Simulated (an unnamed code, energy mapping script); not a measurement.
# CaCoO2 in a distorted infinite layer structure: exchange couplings from total energies (plane buckled by 5°)

How strongly do the moments of CaCoO2 in a distorted infinite layer structure couple under PBEsol+U (3.32 eV)? The plan is to run several orders and fit a Heisenberg model.

Program: the unnamed code. Level of theory: PBEsol with U = 3.32 eV on Co d, ortho-atomic projectors; plane waves, U on orthogonalised atomic orbitals unless named otherwise, collinear spin, no spin–orbit coupling. Results are calculated unless marked as measured.

Report form: the programs' logs are mostly left out.

## (1) The structure

Symmetry: P-4m2, No. 115, tetragonal system. Conventional cell: a = 3.833 Å, b = 3.833 Å, c = 3.155 Å, α = 90.00°, β = 90.00°, γ = 90.00°. Nearest to Ca lie 8 O at 2.38 to 2.59 Å. Nearest to Co lie 4 O at 1.92 Å. O has 2 Co at 1.92 Å and 4 Ca at 2.38 to 2.59 Å nearest. infinite layer prototype, lattice guessed from radii. Farther neighbours and most contacts between anions are not listed.

This cell was built for the study (infinite layer prototype, lattice guessed from radii), not taken from an experiment; the compound need not form in this structure.

The parent cell was relaxed beforehand in the unnamed code under PBEsol with U = 3.15 eV on Co d, ortho-atomic projectors, from parallel moments.

This cell differs from the relaxed one by: plane buckled by 5°. The bonds from the magnetic cation to the anions keep their length, so the cell shrinks in the plane.

The U corrects the self-interaction that lets semilocal functionals spread d and f electrons too far. Its value here is typed, not computed.

## (2) Seed run in the crystal's own cell

A corrected shell can settle in several orbital fillings. One parallel run, with an occupation width a fifth wider than the orders use, therefore is to supply the occupation matrices. All orders start from them.

input.yaml

```yaml
crystal:
  lattice:
    - [3.8332482062, 0.0, 0.0]
    - [0.0, 3.8332482062, 0.0]
    - [0.0, 0.0, 3.154665127]
  atoms:
    - { symbol: Ca, position: [0.5, 0.5, 0.5] }
    - { symbol: Co, position: [0.0, 0.0, 0.0], spin: 3.0 }
    - { symbol: O, position: [0.5, 0.0, 0.05315394] }
    - { symbol: O, position: [0.0, 0.5, 0.94684606] }
magnetization:
  spin_polarized: true
kpoints:
  mp_grid: { grid: [10, 10, 11] }
hamiltonian:
  xc: pbesol
  hubbard:
    sites: [{ species: Co, l: d, u_eff: 3.32 }]
    projectors: ortho-atomic
scf:
  occupations: { method: fermi_dirac, width: 0.06 }
output:
  eigenvalues: true
```

Command:

```
dft run input.yaml --threads 4 --pin off --max-ram 8192MiB --backend cpu --events-out ev --progress --plain --runs-dir out
```

Wall time 6 min (4 threads of Arm Neoverse V2, shared host); peak memory 3.7 GiB; 24 min of CPU time.

Numbers from this step:

| Quantity | Value |
| --- | --- |
| final state | ferromagnetic |
| electrons in the corrected shells | 7.379 e |
| largest moment | 2.3 μB |

## (3) Order 1: parallel, cell A of 8 atoms

The parallel order is the zero of energy for this cell and mesh.

input.yaml

```yaml
crystal:
  lattice:
    - [-3.8332482062, 0.0, -3.154665127]
    - [0.0, -3.8332482062, 3.154665127]
    - [0.0, 3.8332482062, 3.154665127]
  atoms:
    - { symbol: Ca, position: [0.5, 0.75, 0.25] }
    - { symbol: Ca, position: [0.5, 0.25, 0.75] }
    - { symbol: Co, position: [0.0, 0.0, 0.0], spin: 3.0 }
    - { symbol: Co, position: [0.0, 0.5, 0.5], spin: 3.0 }
    - { symbol: O, position: [0.5, 0.77657697, 0.77657697] }
    - { symbol: O, position: [0.5, 0.27657697, 0.27657697] }
    - { symbol: O, position: [0.0, 0.22342303, 0.72342303] }
    - { symbol: O, position: [0.0, 0.72342303, 0.22342303] }
magnetization:
  spin_polarized: true
kpoints:
  mp_grid: { grid: [9, 9, 9] }
hamiltonian:
  xc: pbesol
  hubbard:
    sites:
      - { species: Co, l: d, u_eff: 3.32 }
      - { site: 2, l: d, u_eff: 3.32, starting_ns: [{ spin: up, occupation_matrix: co2_major }, { spin: down, occupation_matrix: co2_minor }] }
      - { site: 3, l: d, u_eff: 3.32, starting_ns: [{ spin: up, occupation_matrix: co2_major }, { spin: down, occupation_matrix: co2_minor }] }
    projectors: ortho-atomic
    occupation_matrices:
      co2_major:
        matrix:
          - [0.958, 0.0, 0.0, 0.0, 0.002]
          - [0.0, 0.996, 0.001, 0.0, 0.0]
          - [0.0, 0.001, 0.996, 0.0, 0.0]
          - [0.0, 0.0, 0.0, 0.953, 0.0]
          - [0.002, 0.0, 0.0, 0.0, 0.998]
      co2_minor:
        matrix:
          - [0.739, 0.0, 0.0, 0.0, -0.311]
          - [0.0, 0.536, -0.442, 0.0, 0.0]
          - [0.0, -0.442, 0.536, 0.0, 0.0]
          - [0.0, 0.0, 0.0, 0.272, 0.0]
          - [-0.311, 0.0, 0.0, 0.0, 0.397]
scf:
  occupations: { method: fermi_dirac, width: 0.05 }
output:
  eigenvalues: true
```

Wall time 63 s (4 threads); peak memory 1.1 GiB; 4.1 min of CPU time.

Spin moment in the sphere by atom:

```tsv
atom	spin moment in the sphere (μB)
Ca1	0.00
Ca2	0.00
Co3	2.31
Co4	2.31
O5	0.13
O6	0.13
O7	0.13
O8	0.13
```

The run ends ferromagnetic.

## (4) Run 2 (compensated +−; cell A, 8 atoms)

This order reverses 2 of the 2 neighbours at 3.15 Å, 4 of the 4 neighbours at 3.83 Å and 0 of the 8 neighbours at 4.96 Å, counted for an average magnetic atom.

input.yaml: that of step 3 with these lines changed.

```diff
@@ -9,3 +9,3 @@
     - { symbol: Co, position: [0.0, 0.0, 0.0], spin: 3.0 }
-    - { symbol: Co, position: [0.0, 0.5, 0.5], spin: 3.0 }
+    - { symbol: Co, position: [0.0, 0.5, 0.5], spin: -3.0 }
     - { symbol: O, position: [0.5, 0.77657697, 0.77657697] }
@@ -24,3 +24,3 @@
       - { site: 2, l: d, u_eff: 3.32, starting_ns: [{ spin: up, occupation_matrix: co2_major }, { spin: down, occupation_matrix: co2_minor }] }
-      - { site: 3, l: d, u_eff: 3.32, starting_ns: [{ spin: up, occupation_matrix: co2_major }, { spin: down, occupation_matrix: co2_minor }] }
+      - { site: 3, l: d, u_eff: 3.32, starting_ns: [{ spin: up, occupation_matrix: co2_minor }, { spin: down, occupation_matrix: co2_major }] }
     projectors: ortho-atomic
```

Elapsed: 37 s, on 4 threads; peak memory 1 GiB; 2.4 min of CPU time.

Spin moment in the sphere by atom:

```tsv
atom	spin moment in the sphere (μB)
Ca1	0.00
Ca2	0.00
Co3	2.30
Co4	-2.30
O5	0.00
O6	0.00
O7	0.00
O8	0.00
```

The run ends antiferromagnetic, 111.06 meV a magnetic atom below the parallel order of its cell.

## (5) Parallel start in cell B (8 atoms)

The parallel order again, as the reference for this cell.

This run holds the same structure in another cell (a 4.964 → 3.155 Å, b 4.964 → 5.421 Å, c 4.964 → 5.421 Å, α 101.1 → 90.0°, β 113.8 → 90.0°, γ 113.8 → 90.0°).

input.yaml

```yaml
crystal:
  lattice:
    - [0.0, 0.0, -3.154665127]
    - [3.8332482062, 3.8332482062, 0.0]
    - [3.8332482062, -3.8332482062, 0.0]
  atoms:
    - { symbol: Ca, position: [0.5, 0.5, 0.0] }
    - { symbol: Ca, position: [0.5, 0.0, 0.5] }
    - { symbol: Co, position: [0.0, 0.0, 0.0], spin: 3.0 }
    - { symbol: Co, position: [0.0, 0.5, 0.5], spin: 3.0 }
    - { symbol: O, position: [0.94684606, 0.25, 0.25] }
    - { symbol: O, position: [0.94684606, 0.75, 0.75] }
    - { symbol: O, position: [0.05315394, 0.25, 0.75] }
    - { symbol: O, position: [0.05315394, 0.75, 0.25] }
magnetization:
  spin_polarized: true
kpoints:
  mp_grid: { grid: [11, 7, 7] }
hamiltonian:
  xc: pbesol
  hubbard:
    sites:
      - { species: Co, l: d, u_eff: 3.32 }
      - { site: 2, l: d, u_eff: 3.32, starting_ns: [{ spin: up, occupation_matrix: co2_major }, { spin: down, occupation_matrix: co2_minor }] }
      - { site: 3, l: d, u_eff: 3.32, starting_ns: [{ spin: up, occupation_matrix: co2_major }, { spin: down, occupation_matrix: co2_minor }] }
    projectors: ortho-atomic
    occupation_matrices:
      co2_major:
        matrix:
          - [0.958, 0.0, 0.0, 0.0, 0.002]
          - [0.0, 0.996, 0.001, 0.0, 0.0]
          - [0.0, 0.001, 0.996, 0.0, 0.0]
          - [0.0, 0.0, 0.0, 0.953, 0.0]
          - [0.002, 0.0, 0.0, 0.0, 0.998]
      co2_minor:
        matrix:
          - [0.739, 0.0, 0.0, 0.0, -0.311]
          - [0.0, 0.536, -0.442, 0.0, 0.0]
          - [0.0, -0.442, 0.536, 0.0, 0.0]
          - [0.0, 0.0, 0.0, 0.272, 0.0]
          - [-0.311, 0.0, 0.0, 0.0, 0.397]
scf:
  occupations: { method: fermi_dirac, width: 0.05 }
output:
  eigenvalues: true
```

Run time: 52 s. Hardware: 4 threads; peak memory 0.94 GiB.

The run ends ferromagnetic. For each magnetic atom its energy differs from the parallel run of the first cell by 1.40 meV, an error that one common reference would have brought in.

## (6) Order 4: compensated +−, cell B of 8 atoms

This order reverses 0 of the 2 neighbours at 3.15 Å, 4 of the 4 neighbours at 3.83 Å and 8 of the 8 neighbours at 4.96 Å, counted for an average magnetic atom.

input.yaml: that of step 5 with these lines changed.

```diff
@@ -9,3 +9,3 @@
     - { symbol: Co, position: [0.0, 0.0, 0.0], spin: 3.0 }
-    - { symbol: Co, position: [0.0, 0.5, 0.5], spin: 3.0 }
+    - { symbol: Co, position: [0.0, 0.5, 0.5], spin: -3.0 }
     - { symbol: O, position: [0.94684606, 0.25, 0.25] }
@@ -24,3 +24,3 @@
       - { site: 2, l: d, u_eff: 3.32, starting_ns: [{ spin: up, occupation_matrix: co2_major }, { spin: down, occupation_matrix: co2_minor }] }
-      - { site: 3, l: d, u_eff: 3.32, starting_ns: [{ spin: up, occupation_matrix: co2_major }, { spin: down, occupation_matrix: co2_minor }] }
+      - { site: 3, l: d, u_eff: 3.32, starting_ns: [{ spin: up, occupation_matrix: co2_minor }, { spin: down, occupation_matrix: co2_major }] }
     projectors: ortho-atomic
```

The job ended after 26 s (4 threads; peak memory 0.86 GiB).

The run ends antiferromagnetic, 112.68 meV a magnetic atom below the parallel order of its cell.

## (7) Order 5: parallel, cell C of 8 atoms

This run holds the same structure in another cell (a 3.155 → 3.833 Å, b 5.421 → 3.833 Å, c 5.421 → 6.309 Å).

input.yaml

```yaml
crystal:
  lattice:
    - [3.8332482062, 0.0, 0.0]
    - [0.0, 3.8332482062, 0.0]
    - [0.0, 0.0, 6.309330254]
  atoms:
    - { symbol: Ca, position: [0.5, 0.5, 0.25] }
    - { symbol: Ca, position: [0.5, 0.5, 0.75] }
    - { symbol: Co, position: [0.0, 0.0, 0.0], spin: 3.0 }
    - { symbol: Co, position: [0.0, 0.0, 0.5], spin: 3.0 }
    - { symbol: O, position: [0.5, 0.0, 0.02657697] }
    - { symbol: O, position: [0.5, 0.0, 0.52657697] }
    - { symbol: O, position: [0.0, 0.5, 0.47342303] }
    - { symbol: O, position: [0.0, 0.5, 0.97342303] }
magnetization:
  spin_polarized: true
kpoints:
  mp_grid: { grid: [9, 9, 6] }
hamiltonian:
  xc: pbesol
  hubbard:
    sites:
      - { species: Co, l: d, u_eff: 3.32 }
      - { site: 2, l: d, u_eff: 3.32, starting_ns: [{ spin: up, occupation_matrix: co2_major }, { spin: down, occupation_matrix: co2_minor }] }
      - { site: 3, l: d, u_eff: 3.32, starting_ns: [{ spin: up, occupation_matrix: co2_major }, { spin: down, occupation_matrix: co2_minor }] }
    projectors: ortho-atomic
    occupation_matrices:
      co2_major:
        matrix:
          - [0.958, 0.0, 0.0, 0.0, 0.002]
          - [0.0, 0.996, 0.001, 0.0, 0.0]
          - [0.0, 0.001, 0.996, 0.0, 0.0]
          - [0.0, 0.0, 0.0, 0.953, 0.0]
          - [0.002, 0.0, 0.0, 0.0, 0.998]
      co2_minor:
        matrix:
          - [0.739, 0.0, 0.0, 0.0, -0.311]
          - [0.0, 0.536, -0.442, 0.0, 0.0]
          - [0.0, -0.442, 0.536, 0.0, 0.0]
          - [0.0, 0.0, 0.0, 0.272, 0.0]
          - [-0.311, 0.0, 0.0, 0.0, 0.397]
scf:
  occupations: { method: fermi_dirac, width: 0.05 }
output:
  eigenvalues: true
```

Run time: 54 s. Hardware: 4 threads; peak memory 0.96 GiB.

The run ends ferromagnetic. For each magnetic atom its energy differs from the parallel run of the first cell by -0.12 meV, an error that one common reference would have brought in.

## (8) Run 6 (compensated +−; cell C, 8 atoms)

This order reverses 2 of the 2 neighbours at 3.15 Å, 0 of the 4 neighbours at 3.83 Å and 8 of the 8 neighbours at 4.96 Å, counted for an average magnetic atom.

input.yaml: that of step 7 with these lines changed.

```diff
@@ -9,3 +9,3 @@
     - { symbol: Co, position: [0.0, 0.0, 0.0], spin: 3.0 }
-    - { symbol: Co, position: [0.0, 0.0, 0.5], spin: 3.0 }
+    - { symbol: Co, position: [0.0, 0.0, 0.5], spin: -3.0 }
     - { symbol: O, position: [0.5, 0.0, 0.02657697] }
@@ -24,3 +24,3 @@
       - { site: 2, l: d, u_eff: 3.32, starting_ns: [{ spin: up, occupation_matrix: co2_major }, { spin: down, occupation_matrix: co2_minor }] }
-      - { site: 3, l: d, u_eff: 3.32, starting_ns: [{ spin: up, occupation_matrix: co2_major }, { spin: down, occupation_matrix: co2_minor }] }
+      - { site: 3, l: d, u_eff: 3.32, starting_ns: [{ spin: up, occupation_matrix: co2_minor }, { spin: down, occupation_matrix: co2_major }] }
     projectors: ortho-atomic
```

Wall time 62 s (4 threads); peak memory 0.99 GiB.

The run ends antiferromagnetic, 14.41 meV a magnetic atom above the parallel order of its cell (energies taken at zero occupation width, not the printed F).

## (9) Run 7 (parallel; cell D, 8 atoms)

This run holds the same structure in another cell (b 3.833 → 4.964 Å, c 6.309 → 4.964 Å, α 90.0 → 78.9°).

input.yaml

```yaml
crystal:
  lattice:
    - [-3.8332482062, 0.0, 0.0]
    - [0.0, 3.8332482062, 3.154665127]
    - [0.0, 3.8332482062, -3.154665127]
  atoms:
    - { symbol: Ca, position: [0.5, 0.5, 0.0] }
    - { symbol: Ca, position: [0.5, 0.0, 0.5] }
    - { symbol: Co, position: [0.0, 0.0, 0.0], spin: 3.0 }
    - { symbol: Co, position: [0.0, 0.5, 0.5], spin: 3.0 }
    - { symbol: O, position: [0.5, 0.02657697, 0.97342303] }
    - { symbol: O, position: [0.5, 0.52657697, 0.47342303] }
    - { symbol: O, position: [0.0, 0.72342303, 0.77657697] }
    - { symbol: O, position: [0.0, 0.22342303, 0.27657697] }
magnetization:
  spin_polarized: true
kpoints:
  mp_grid: { grid: [9, 8, 8] }
hamiltonian:
  xc: pbesol
  hubbard:
    sites:
      - { species: Co, l: d, u_eff: 3.32 }
      - { site: 2, l: d, u_eff: 3.32, starting_ns: [{ spin: up, occupation_matrix: co2_major }, { spin: down, occupation_matrix: co2_minor }] }
      - { site: 3, l: d, u_eff: 3.32, starting_ns: [{ spin: up, occupation_matrix: co2_major }, { spin: down, occupation_matrix: co2_minor }] }
    projectors: ortho-atomic
    occupation_matrices:
      co2_major:
        matrix:
          - [0.958, 0.0, 0.0, 0.0, 0.002]
          - [0.0, 0.996, 0.001, 0.0, 0.0]
          - [0.0, 0.001, 0.996, 0.0, 0.0]
          - [0.0, 0.0, 0.0, 0.953, 0.0]
          - [0.002, 0.0, 0.0, 0.0, 0.998]
      co2_minor:
        matrix:
          - [0.739, 0.0, 0.0, 0.0, -0.311]
          - [0.0, 0.536, -0.442, 0.0, 0.0]
          - [0.0, -0.442, 0.536, 0.0, 0.0]
          - [0.0, 0.0, 0.0, 0.272, 0.0]
          - [-0.311, 0.0, 0.0, 0.0, 0.397]
scf:
  occupations: { method: fermi_dirac, width: 0.05 }
output:
  eigenvalues: true
```

The job ended after 98 s (4 threads; peak memory 1.4 GiB).

The run ends ferromagnetic. For each magnetic atom its energy differs from the parallel run of the first cell by 0.49 meV, an error that one common reference would have brought in.

(Continued in part 2 of 2.)

[Logs and program files are shortened in this print: banners, set-up blocks, solver, clock and traceback lines can be left out without a mark of their own.]

[Logs are printed without paths, hosts, clocks, repeated set-up lines and the standing remarks that a program may print on its own settings, such as how far it seeks lower states.]

[Hosts, paths, dates, database ids (printed as entryN), source tags and the programs' standing remarks are cut or masked in the printed files.]

[Where a cell is said to come from a database of computed structures, the database is the Materials Project.]
